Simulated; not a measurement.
# NbC/SiC/TiC: conductance against the thickness of the layer, part 2 of 3

Aim: the conductance of NbC/SiC/TiC junctions as the barrier thickens. The lower electrode is NbC rock salt(111), the upper one TiC rock salt(111); the barrier is SiC zinc blende(111) (whole bilayers). In the first transport cell, after relaxation, the nearest pair of electrode and barrier is C–C at 3.04 Å, at a slant, too long for a bond, at the lower face and C–Si at 1.87 Å, along the normal, at the upper one. A gap without bonds adds to the barrier. All share a net of side 3.182 Å, which strains the lower electrode by +0.0 %, the upper one by +3.9 % and the barrier by +2.7 %, against typed lattice constants near PBE's. The first steps treat the bulk electrodes alone.

PBE DFT, plane waves, PAW files (the session's first sound run).

So far, transmission at the Fermi level (a spin, zone mean): step 5 (the open system: T(E)) 0.0454. Also channels of the lower lead: step 5 1.33.

**6. Conductance, atomic planes in the barrier 4, gap between the electrodes 7.24 Å**

System of this step: NbC/SiC/TiC. The cell holds 34 atoms: 18 C, 7 Nb, 2 Si and 7 Ti. Its edges and angles: a = 3.182 Å, b = 3.182 Å, c = 55.826 Å, α = 90.0°, β = 90.0°, γ = 120.0°. Regions: left electrode, 15 atoms (8 C and 7 Nb); barrier, 4 atoms (2 C and 2 Si); right electrode, 15 atoms (8 C and 7 Ti). Vacuum lies along c.

The conductance needs T(E) within ten thermal energies of the Fermi level, on steps under 1.5 kT, and a finer mesh (30×30), since the current can rest on few wavevectors.

input.yaml

```yaml
crystal:
  lattice:
    - [3.182, 0.0, 0.0]
    - [-1.591, 2.7556928348, 0.0]
    - [0.0, 0.0, 55.8264983541]
  atoms:
    - { symbol: C, position: [0.66666667, 0.33333333, 0.1253884841] }
    - { symbol: Nb, position: [0.0, 0.0, 0.1485241958] }
    - { symbol: C, position: [0.33333333, 0.66666667, 0.1716599075] }
    - { symbol: Nb, position: [0.66666667, 0.33333333, 0.1947956192] }
    - { symbol: C, position: [0.0, 0.0, 0.2179313309] }
    - { symbol: Nb, position: [0.33333333, 0.66666667, 0.2410670426] }
    - { symbol: C, position: [0.66666667, 0.33333333, 0.2642027543] }
    - { symbol: Nb, position: [0.0, 0.0, 0.287338466] }
[... 22 atom lines left out ...]
    - { symbol: Ti, position: [0.0, 0.0, 0.8089017076] }
    - { symbol: C, position: [0.33333333, 0.66666667, 0.8308049771] }
    - { symbol: Ti, position: [0.66666667, 0.33333333, 0.8527082465] }
    - { symbol: C, position: [0.0, 0.0, 0.8746115159] }
kpoints:
  mp_grid: { grid: [12, 12, 1] }
scf:
  occupations: { method: fermi_dirac, width: 0.1 }
  max_iter: 150
hamiltonian:
  xc: pbe
output:
  transmission:
    kmesh: [30, 30]
    e_range: [-0.26, 0.27]
    de: 0.0375
    leads: [[6, 8], [26, 28]]
```

Command:

```
dft run input.yaml --threads 4 --pin off --max-ram 12288MiB --backend cpu --events-out ev --progress --plain --runs-dir out
```

The job ended after 2.8 min (4 threads of Arm Neoverse V2, shared host; peak memory 2.4 GiB; 10 min of CPU time).

This step gave:

| Quantity | Value |
| --- | --- |
| free energy | -55157.2448 eV |
| Fermi energy | 9.533 eV |
| transmission at the Fermi level (a spin, zone mean) | 0.1514 |
| channels of the lower lead | 1.273 |
| channels of the upper lead | 0.4167 |
| potential step in the lower lead | 65.2 meV |
| ballistic conductance of the lower lead | 1.12e15 S/m² |
| potential step in the upper lead | 34.9 meV |
| ballistic conductance of the upper lead | 3.70e14 S/m² |
| junction conductance | 1.36e14 S/m² |
| error estimates by source, in the log's order | 0.1, 0.8, 13.6, 48, 2.7 % |
| resistance-area product beyond the leads | 0.005577 Ω um² |

One spin. Table of transmission, zone mean by energy, zero at the Fermi level:

| energy (eV) | transmission, zone mean |
| --- | --- |
| -0.260 | 0.0198 |
| -0.223 | 0.0466 |
| -0.185 | 0.0684 |
| -0.147 | 0.0875 |
| -0.110 | 0.108 |
| -0.072 | 0.125 |
| -0.035 | 0.137 |
| 0.003 | 0.151 |
| 0.040 | 0.173 |
| 0.077 | 0.192 |
| 0.115 | 0.214 |
| 0.152 | 0.232 |
| 0.190 | 0.245 |
| 0.228 | 0.255 |
| 0.265 | 0.280 |

One spin. Open channels, zone mean against energy, zero at the Fermi level:

| energy (eV) | lower lead | upper lead |
| --- | --- | --- |
| -0.260 | 1.13 | 0.31 |
| -0.223 | 1.13 | 0.317 |
| -0.185 | 1.12 | 0.343 |
| -0.147 | 1.21 | 0.343 |
| -0.110 | 1.25 | 0.343 |
| -0.072 | 1.25 | 0.37 |
| -0.035 | 1.26 | 0.377 |
| 0.003 | 1.27 | 0.417 |
| 0.040 | 1.26 | 0.45 |
| 0.077 | 1.27 | 0.483 |
| 0.115 | 1.27 | 0.503 |
| 0.152 | 1.27 | 0.523 |
| 0.190 | 1.29 | 0.513 |
| 0.228 | 1.33 | 0.513 |
| 0.265 | 1.39 | 0.6 |

Transmission over k1 and k2. At 0.0025 eV from the Fermi level.

Ten even steps from '0' (0.000) to '9' (0.950), each cell a mean:
```
000210000000040000000000000000
010055000000073002000000000000
014456700000096445000000000000
001576890000078678100000000000
000049994000017999000000000000
000001352000000353000000000000
000000000000000000000000000000
000000000000242000000000000000
012121000003232321000001221000
013688620005188844100049975200
000156881001288786200039864000
000256894000226888140004887520
000134441000032544140000144331
000000000000000125210000000000
000000000000000000000000000000
000000000000013100000013100000
000000000000089850000049881000
000000000000097795000019878300
000000000000065579000003965540
000000000000031047000000065012
000000000000000004100000003200
000000000000000001000000000000
```
Columns: k1 (b1) from -0.5 to 0.467; rows upwards: k2 (b2) from -0.5 to 0.467.

G = 1.4e14 S/m² (1/G = 0.00737 Ω µm²). The largest error estimate is 48 %, from the leads' potential steps. In the worse lead the potential repeats within 65 meV, which the program flags as too much for a lead, so G carries that doubt. By hand, Landauer's formula with T at one energy: G = (e²/h) ΣT / A = 3.874e-5 S × 0.303 / 8.769 Å² = 1.3e14 S/m², with T summed over both spins. The printed value averages T over the Fermi window and is 1.0 times this.

**7. Conductance, 36 atoms**

System of this step: NbC/SiC/TiC. The cell holds 36 atoms: 19 C, 7 Nb, 3 Si and 7 Ti. Its edges and angles: a = 3.182 Å, b = 3.182 Å, c = 58.324 Å, α = 90.0°, β = 90.0°, γ = 120.0°. Regions: left electrode, 15 atoms (8 C and 7 Nb); barrier, 6 atoms (3 C and 3 Si); right electrode, 15 atoms (8 C and 7 Ti). Vacuum lies along c.

Barrier layers are added or taken out in the middle, and the relaxed faces stay.

input.yaml

```yaml
crystal:
  lattice:
    - [3.182, 0.0, 0.0]
    - [-1.591, 2.7556928348, 0.0]
    - [0.0, 0.0, 58.3238006776]
  atoms:
    - { symbol: C, position: [0.66666667, 0.33333333, 0.1200196132] }
    - { symbol: Nb, position: [0.0, 0.0, 0.1421647025] }
    - { symbol: C, position: [0.33333333, 0.66666667, 0.1643097917] }
    - { symbol: Nb, position: [0.66666667, 0.33333333, 0.186454881] }
    - { symbol: C, position: [0.0, 0.0, 0.2085999702] }
    - { symbol: Nb, position: [0.33333333, 0.66666667, 0.2307450595] }
    - { symbol: C, position: [0.66666667, 0.33333333, 0.2528901487] }
    - { symbol: Nb, position: [0.0, 0.0, 0.275035238] }
[... 24 atom lines left out ...]
    - { symbol: Ti, position: [0.33333333, 0.66666667, 0.8170841341] }
    - { symbol: C, position: [0.66666667, 0.33333333, 0.8380495516] }
    - { symbol: Ti, position: [0.0, 0.0, 0.8590149692] }
    - { symbol: C, position: [0.33333333, 0.66666667, 0.8799803868] }
kpoints:
  mp_grid: { grid: [12, 12, 1] }
scf:
  occupations: { method: fermi_dirac, width: 0.1 }
  max_iter: 150
hamiltonian:
  xc: pbe
output:
  transmission:
    kmesh: [30, 30]
    e_range: [-0.26, 0.27]
    de: 0.0375
    leads: [[6, 8], [28, 30]]
```

It took 3 min on 4 threads; peak memory 2.6 GiB.

Numbers from this step:

| Quantity | Value |
| --- | --- |
| free energy | -56044.3432 eV |
| Fermi energy | 9.517 eV |
| transmission at the Fermi level (a spin, zone mean) | 0.04937 |
| potential step in the lower lead | 65.8 meV |
| potential step in the upper lead | 32.9 meV |
| junction conductance | 4.54e13 S/m² |
| error estimates by source, in the log's order | 0.2, 0, 15, 79, 5 % |
| resistance-area product beyond the leads | 0.02021 Ω um² |

One spin. The transmission, zone mean by energy, zero at the Fermi level:

| energy (eV) | transmission, zone mean |
| --- | --- |
| -0.260 | 0.00515 |
| -0.223 | 0.00606 |
| -0.185 | 0.00801 |
| -0.147 | 0.0108 |
| -0.110 | 0.0195 |
| -0.072 | 0.0295 |
| -0.035 | 0.0425 |
| 0.003 | 0.0494 |
| 0.040 | 0.0655 |
| 0.077 | 0.0740 |
| 0.115 | 0.0848 |
| 0.152 | 0.0959 |
| 0.190 | 0.108 |
| 0.228 | 0.107 |
| 0.265 | 0.116 |

One spin. The open channels, zone mean by energy, zero at the Fermi level:

| energy (eV) | lower lead | upper lead |
| --- | --- | --- |
| -0.260 | 1.13 | 0.31 |
| -0.223 | 1.13 | 0.317 |
| -0.185 | 1.12 | 0.343 |
| -0.147 | 1.21 | 0.33 |
| -0.110 | 1.25 | 0.343 |
| -0.072 | 1.25 | 0.37 |
| -0.035 | 1.26 | 0.377 |
| 0.003 | 1.27 | 0.417 |
| 0.040 | 1.26 | 0.45 |
| 0.077 | 1.27 | 0.483 |
| 0.115 | 1.27 | 0.503 |
| 0.152 | 1.27 | 0.523 |
| 0.190 | 1.29 | 0.513 |
| 0.228 | 1.33 | 0.513 |
| 0.265 | 1.39 | 0.6 |

Transmission over k1 and k2. At 0.0025 eV from the Fermi level.

Values, 12 rows by 16 columns, each cell a mean:
```
0.026 0.025 0.026 0.002 0.000 0.000 0.004 0.043 0.005 0.048 0.000 0.000 0.000 0.000 0.000 0.020
0.007 0.035 0.194 0.198 0.018 0.000 0.009 0.213 0.197 0.031 0.000 0.000 0.000 0.000 0.000 0.000
0.000 0.000 0.115 0.306 0.114 0.002 0.002 0.104 0.334 0.098 0.000 0.000 0.000 0.000 0.000 0.000
0.000 0.000 0.000 0.014 0.019 0.002 0.000 0.001 0.024 0.010 0.000 0.000 0.000 0.000 0.000 0.000
0.017 0.007 0.030 0.013 0.001 0.006 0.058 0.119 0.068 0.008 0.000 0.004 0.027 0.016 0.011 0.019
0.017 0.033 0.238 0.309 0.060 0.008 0.071 0.584 0.558 0.138 0.011 0.030 0.248 0.302 0.070 0.019
0.037 0.041 0.067 0.197 0.090 0.003 0.017 0.129 0.505 0.219 0.040 0.001 0.058 0.196 0.091 0.030
0.000 0.000 0.000 0.000 0.000 0.000 0.000 0.007 0.028 0.035 0.016 0.000 0.000 0.000 0.000 0.000
0.000 0.000 0.000 0.000 0.000 0.000 0.004 0.089 0.060 0.003 0.000 0.021 0.089 0.045 0.000 0.000
0.000 0.000 0.000 0.000 0.000 0.000 0.008 0.223 0.389 0.070 0.000 0.014 0.232 0.376 0.068 0.000
0.010 0.000 0.000 0.000 0.000 0.000 0.004 0.059 0.106 0.055 0.000 0.000 0.013 0.092 0.079 0.030
0.027 0.022 0.000 0.000 0.000 0.000 0.006 0.044 0.005 0.039 0.000 0.000 0.000 0.001 0.025 0.017
```
Columns: k1 (b1) from -0.5 to 0.467; rows upwards: k2 (b2) from -0.5 to 0.467.

G = 4.5e13 S/m² (1/G = 0.0220 Ω µm²), 0.34 times the step before of this kind. The largest error estimate is 79 %, from the leads' potential steps. In the worse lead the potential repeats within 66 meV, which the program flags as too much for a lead, so G carries that doubt.

**8. Conductance, atomic planes in the barrier 8, gap between the electrodes 12.23 Å**

System of this step: NbC/SiC/TiC. The cell holds 38 atoms: 20 C, 7 Nb, 4 Si and 7 Ti. Its edges and angles: a = 3.182 Å, b = 3.182 Å, c = 60.821 Å, α = 90.0°, β = 90.0°, γ = 120.0°. Regions: left electrode, 15 atoms (8 C and 7 Nb); barrier, 8 atoms (4 C and 4 Si); right electrode, 15 atoms (8 C and 7 Ti). Vacuum lies along c.

input.yaml

```yaml
crystal:
  lattice:
    - [3.182, 0.0, 0.0]
    - [-1.591, 2.7556928348, 0.0]
    - [0.0, 0.0, 60.8211030011]
  atoms:
    - { symbol: C, position: [0.66666667, 0.33333333, 0.1150916319] }
    - { symbol: Nb, position: [0.0, 0.0, 0.1363274482] }
    - { symbol: C, position: [0.33333333, 0.66666667, 0.1575632646] }
    - { symbol: Nb, position: [0.66666667, 0.33333333, 0.1787990809] }
    - { symbol: C, position: [0.0, 0.0, 0.2000348972] }
    - { symbol: Nb, position: [0.33333333, 0.66666667, 0.2212707135] }
    - { symbol: C, position: [0.66666667, 0.33333333, 0.2425065298] }
    - { symbol: Nb, position: [0.0, 0.0, 0.2637423461] }
[... 26 atom lines left out ...]
    - { symbol: Ti, position: [0.66666667, 0.33333333, 0.824594623] }
    - { symbol: C, position: [0.0, 0.0, 0.8446992047] }
    - { symbol: Ti, position: [0.33333333, 0.66666667, 0.8648037864] }
    - { symbol: C, position: [0.66666667, 0.33333333, 0.8849083681] }
kpoints:
  mp_grid: { grid: [12, 12, 1] }
scf:
  occupations: { method: fermi_dirac, width: 0.1 }
  max_iter: 150
hamiltonian:
  xc: pbe
output:
  transmission:
    kmesh: [30, 30]
    e_range: [-0.26, 0.27]
    de: 0.0375
    leads: [[6, 8], [30, 32]]
```

Run time: 3.4 min. Hardware: 4 threads; peak memory 2.8 GiB.

One spin. The transmission, zone mean by energy, zero at the Fermi level:

| energy (eV) | transmission, zone mean |
| --- | --- |
| -0.260 | 0.00310 |
| -0.223 | 0.00298 |
| -0.185 | 0.00443 |
| -0.147 | 0.00403 |
| -0.110 | 0.00722 |
| -0.072 | 0.0109 |
| -0.035 | 0.0165 |
| 0.003 | 0.0183 |
| 0.040 | 0.0248 |
| 0.077 | 0.0273 |
| 0.115 | 0.0293 |
| 0.152 | 0.0320 |
| 0.190 | 0.0357 |
| 0.228 | 0.0370 |
| 0.265 | 0.0318 |

G = 1.7e13 S/m² (1/G = 0.0577 Ω µm²), 0.38 times the step before of this kind. The largest error estimate is 102 %, from the leads' potential steps. In the worse lead the potential repeats within 66 meV, which the program flags as too much for a lead, so G carries that doubt.

**9. Conductance on a fine mesh, atomic planes in the barrier 10, gap between the electrodes 14.73 Å**

System of this step: NbC/SiC/TiC. The cell holds 40 atoms: 21 C, 7 Nb, 5 Si and 7 Ti. Its edges and angles: a = 3.182 Å, b = 3.182 Å, c = 63.318 Å, α = 90.0°, β = 90.0°, γ = 120.0°. Regions: left electrode, 15 atoms (8 C and 7 Nb); barrier, 10 atoms (5 C and 5 Si); right electrode, 15 atoms (8 C and 7 Ti). Vacuum lies along c.

input.yaml

```yaml
crystal:
  lattice:
    - [3.182, 0.0, 0.0]
    - [-1.591, 2.7556928348, 0.0]
    - [0.0, 0.0, 63.3184053246]
  atoms:
    - { symbol: C, position: [0.66666667, 0.33333333, 0.1105523736] }
    - { symbol: Nb, position: [0.0, 0.0, 0.1309506411] }
    - { symbol: C, position: [0.33333333, 0.66666667, 0.1513489086] }
    - { symbol: Nb, position: [0.66666667, 0.33333333, 0.1717471762] }
    - { symbol: C, position: [0.0, 0.0, 0.1921454437] }
    - { symbol: Nb, position: [0.33333333, 0.66666667, 0.2125437112] }
    - { symbol: C, position: [0.66666667, 0.33333333, 0.2329419788] }
    - { symbol: Nb, position: [0.0, 0.0, 0.2533402463] }
[... 28 atom lines left out ...]
    - { symbol: Ti, position: [0.0, 0.0, 0.8315126787] }
    - { symbol: C, position: [0.33333333, 0.66666667, 0.8508243279] }
    - { symbol: Ti, position: [0.66666667, 0.33333333, 0.8701359772] }
    - { symbol: C, position: [0.0, 0.0, 0.8894476264] }
kpoints:
  mp_grid: { grid: [12, 12, 1] }
scf:
  occupations: { method: fermi_dirac, width: 0.1 }
  max_iter: 150
hamiltonian:
  xc: pbe
output:
  transmission:
    kmesh: [30, 30]
    e_range: [-0.26, 0.27]
    de: 0.0375
    leads: [[6, 8], [32, 34]]
```

Run time: 3.5 min. Hardware: 4 threads; peak memory 2.9 GiB; 13 min of CPU time.

One spin. The transmission, zone mean by energy, zero at the Fermi level:

| energy (eV) | transmission, zone mean |
| --- | --- |
| -0.260 | 0.00140 |
| -0.223 | 0.00167 |
| -0.185 | 0.00323 |
| -0.147 | 0.00262 |
| -0.110 | 0.00385 |
| -0.072 | 0.00526 |
| -0.035 | 0.00740 |
| 0.003 | 0.00804 |
| 0.040 | 0.0103 |
| 0.077 | 0.0107 |
| 0.115 | 0.0106 |
| 0.152 | 0.0112 |
| 0.190 | 0.0122 |
| 0.228 | 0.0126 |
| 0.265 | 0.00895 |

G = 7.5e12 S/m² (1/G = 0.133 Ω µm²), 0.44 times the step before of this kind. The largest error estimate is 96 %, from the leads' potential steps. In the worse lead the potential repeats within 66 meV, which the program flags as too much for a lead, so G carries that doubt.

**10. Conductance, atomic planes in the barrier 12, gap between the electrodes 17.23 Å**

System of this step: NbC/SiC/TiC. The cell holds 42 atoms: 22 C, 7 Nb, 6 Si and 7 Ti. Its edges and angles: a = 3.182 Å, b = 3.182 Å, c = 65.816 Å, α = 90.0°, β = 90.0°, γ = 120.0°. Regions: left electrode, 15 atoms (8 C and 7 Nb); barrier, 12 atoms (6 C and 6 Si); right electrode, 15 atoms (8 C and 7 Ti). Vacuum lies along c.

input.yaml

```yaml
crystal:
  lattice:
    - [3.182, 0.0, 0.0]
    - [-1.591, 2.7556928348, 0.0]
    - [0.0, 0.0, 65.8157076481]
  atoms:
    - { symbol: C, position: [0.66666667, 0.33333333, 0.1063575892] }
    - { symbol: Nb, position: [0.0, 0.0, 0.1259818677] }
    - { symbol: C, position: [0.33333333, 0.66666667, 0.1456061461] }
    - { symbol: Nb, position: [0.66666667, 0.33333333, 0.1652304245] }
    - { symbol: C, position: [0.0, 0.0, 0.1848547029] }
    - { symbol: Nb, position: [0.33333333, 0.66666667, 0.2044789814] }
    - { symbol: C, position: [0.66666667, 0.33333333, 0.2241032598] }
    - { symbol: Nb, position: [0.0, 0.0, 0.2437275382] }
[... 30 atom lines left out ...]
    - { symbol: Ti, position: [0.33333333, 0.66666667, 0.8379057388] }
    - { symbol: C, position: [0.66666667, 0.33333333, 0.8564846295] }
    - { symbol: Ti, position: [0.0, 0.0, 0.8750635201] }
    - { symbol: C, position: [0.33333333, 0.66666667, 0.8936424108] }
kpoints:
  mp_grid: { grid: [12, 12, 1] }
scf:
  occupations: { method: fermi_dirac, width: 0.1 }
  max_iter: 150
hamiltonian:
  xc: pbe
output:
  transmission:
    kmesh: [30, 30]
    e_range: [-0.26, 0.27]
    de: 0.0375
    leads: [[6, 8], [34, 36]]
```

Wall time 3.9 min (4 threads); peak memory 3.1 GiB.

G = 2.8e12 S/m² (1/G = 0.358 Ω µm²), 0.37 times the step before of this kind. The largest error estimate is 100 %, from the leads' potential steps. In the worse lead the potential repeats within 66 meV, which the program flags as too much for a lead, so G carries that doubt.

**11. Comparing the runs**

Times are for 4 threads of Arm Neoverse V2, shared host. The runs compared:

| no. | gap between the electrodes (Å) | junction conductance (S/m²) | resistance-area product beyond the leads (Ω um²) | time | memory (GiB) |
| --- | --- | --- | --- | --- | --- |
| 1 | 7.24 | 1.36e14 | 0.005577 | 2.8 min | 2.4 |
| 2 | 9.74 | 4.54e13 | 0.02021 | 3 min | 2.6 |
| 3 | 12.23 | 1.73e13 | 0.05593 | 3.4 min | 2.8 |
| 4 | 14.73 | 7.54e12 | 0.1309 | 3.5 min | 2.9 |
| 5 | 17.23 | 2.80e12 | 0.3559 | 3.9 min | 3.1 |

The runs together. The transmission, zone mean by energy, zero at the Fermi level:

| energy (eV) | 7.24 | 9.74 | 12.23 | 14.73 | 17.23 |
| --- | --- | --- | --- | --- | --- |
| -0.260 | 0.0198 | 0.00515 | 0.00310 | 0.00140 | 6.6e-4 |
| -0.223 | 0.0466 | 0.00606 | 0.00298 | 0.00167 | 7.0e-4 |
| -0.185 | 0.0684 | 0.00801 | 0.00443 | 0.00323 | 0.00139 |
| -0.147 | 0.0875 | 0.0108 | 0.00403 | 0.00262 | 0.00111 |
| -0.110 | 0.108 | 0.0195 | 0.00722 | 0.00385 | 0.00150 |
| -0.072 | 0.125 | 0.0295 | 0.0109 | 0.00526 | 0.00196 |
| -0.035 | 0.137 | 0.0425 | 0.0165 | 0.00740 | 0.00272 |
| 0.003 | 0.151 | 0.0494 | 0.0183 | 0.00804 | 0.00287 |
| 0.040 | 0.173 | 0.0655 | 0.0248 | 0.0103 | 0.00379 |
| 0.077 | 0.192 | 0.0740 | 0.0273 | 0.0107 | 0.00383 |
| 0.115 | 0.214 | 0.0848 | 0.0293 | 0.0106 | 0.00367 |
| 0.152 | 0.232 | 0.0959 | 0.0320 | 0.0112 | 0.00385 |
| 0.190 | 0.245 | 0.108 | 0.0357 | 0.0122 | 0.00405 |
| 0.228 | 0.255 | 0.107 | 0.0370 | 0.0126 | 0.00399 |
| 0.265 | 0.280 | 0.116 | 0.0318 | 0.00895 | 0.00277 |

**12. Fit against thickness**

This step: Fit of the logarithm of the conductance against the barrier's thickness, from PBE DFT, plane waves, PAW files.

No new run: the logarithm is fitted against the thickness.

Numbers from this step:

```yaml
decay_constant_of_the_conductance: 0.38 Å⁻¹
r_m_s_misfit_of_ln_g: 0.06
```

From the end points alone, β = ln(1.36e+14 / 2.8e+12) / 9.99 Å = 3.88 / 9.99 Å = 0.39 Å⁻¹. One end point carries an error estimate of 100 %; a factor of 2.0 on it would move β by 0.07 Å⁻¹.

**13. The same cell, other settings, 36 atoms**

This step: PBE DFT, plane waves, PAW files; ballistic transmission by layer matching between semi-infinite leads; changed: crystal.atoms[0].symbol = "Cx".

System of this step: NbC/SiC/TiC. The cell holds 36 atoms: 19 C, 7 Nb, 3 Si and 7 Ti. Cell: a = 3.182 Å, b = 3.182 Å, c = 58.324 Å, α = 90.0°, β = 90.0°, γ = 120.0°. Regions: left electrode, 15 atoms (8 C and 7 Nb); barrier, 6 atoms (3 C and 3 Si); right electrode, 15 atoms (8 C and 7 Ti). Vacuum lies along c.

This run repeats an earlier one, its twin (the spectrum run, 6 atomic planes between the electrodes), with one setting changed (starting moments or atoms; files written aside). The setting was drawn as a possible misstep, on purpose. Where the input is shown as a difference, that is against the step before, not the twin.

input.yaml

```yaml
crystal:
  lattice:
    - [3.182, 0.0, 0.0]
    - [-1.591, 2.7556928348, 0.0]
    - [0.0, 0.0, 58.3238006776]
  atoms:
    - { symbol: Cx, position: [0.66666667, 0.33333333, 0.1200196132] }
    - { symbol: Nb, position: [0.0, 0.0, 0.1421647025] }
    - { symbol: C, position: [0.33333333, 0.66666667, 0.1643097917] }
    - { symbol: Nb, position: [0.66666667, 0.33333333, 0.186454881] }
    - { symbol: C, position: [0.0, 0.0, 0.2085999702] }
    - { symbol: Nb, position: [0.33333333, 0.66666667, 0.2307450595] }
    - { symbol: C, position: [0.66666667, 0.33333333, 0.2528901487] }
    - { symbol: Nb, position: [0.0, 0.0, 0.275035238] }
[... 24 atom lines left out ...]
    - { symbol: Ti, position: [0.33333333, 0.66666667, 0.8170841341] }
    - { symbol: C, position: [0.66666667, 0.33333333, 0.8380495516] }
    - { symbol: Ti, position: [0.0, 0.0, 0.8590149692] }
    - { symbol: C, position: [0.33333333, 0.66666667, 0.8799803868] }
kpoints:
  mp_grid: { grid: [12, 12, 1] }
scf:
  occupations: { method: fermi_dirac, width: 0.1 }
  max_iter: 150
hamiltonian:
  xc: pbe
output:
  transmission:
    kmesh: [12, 12]
    e_range: [-2, 3]
    de: 0.1
    leads: [[6, 8], [28, 30]]
  dos: { projected: true, e_range: [-6, 5], de: 0.05 }
  write_potential: true
  write_density: true
  volumetric_format: npy
```

It took 0.02 s on 4 threads; peak memory 0.02 GiB.

The program refused the input before any cycle.

The program's message: “Error: YAML parse error: error: line 7 column 17: `Cx` is not an element symbol (H … Og, case-exact)”

The change that led to it: crystal.atoms[0].symbol = "Cx".

[end of part 2 of 3]

[Logs are printed without paths, hosts, clocks, repeated set-up lines and the standing remarks that a program may print on its own settings, such as how far it seeks lower states.]

[Hosts, paths, dates, database ids (printed as entryN), source tags and the programs' standing remarks are cut or masked in the printed files.]
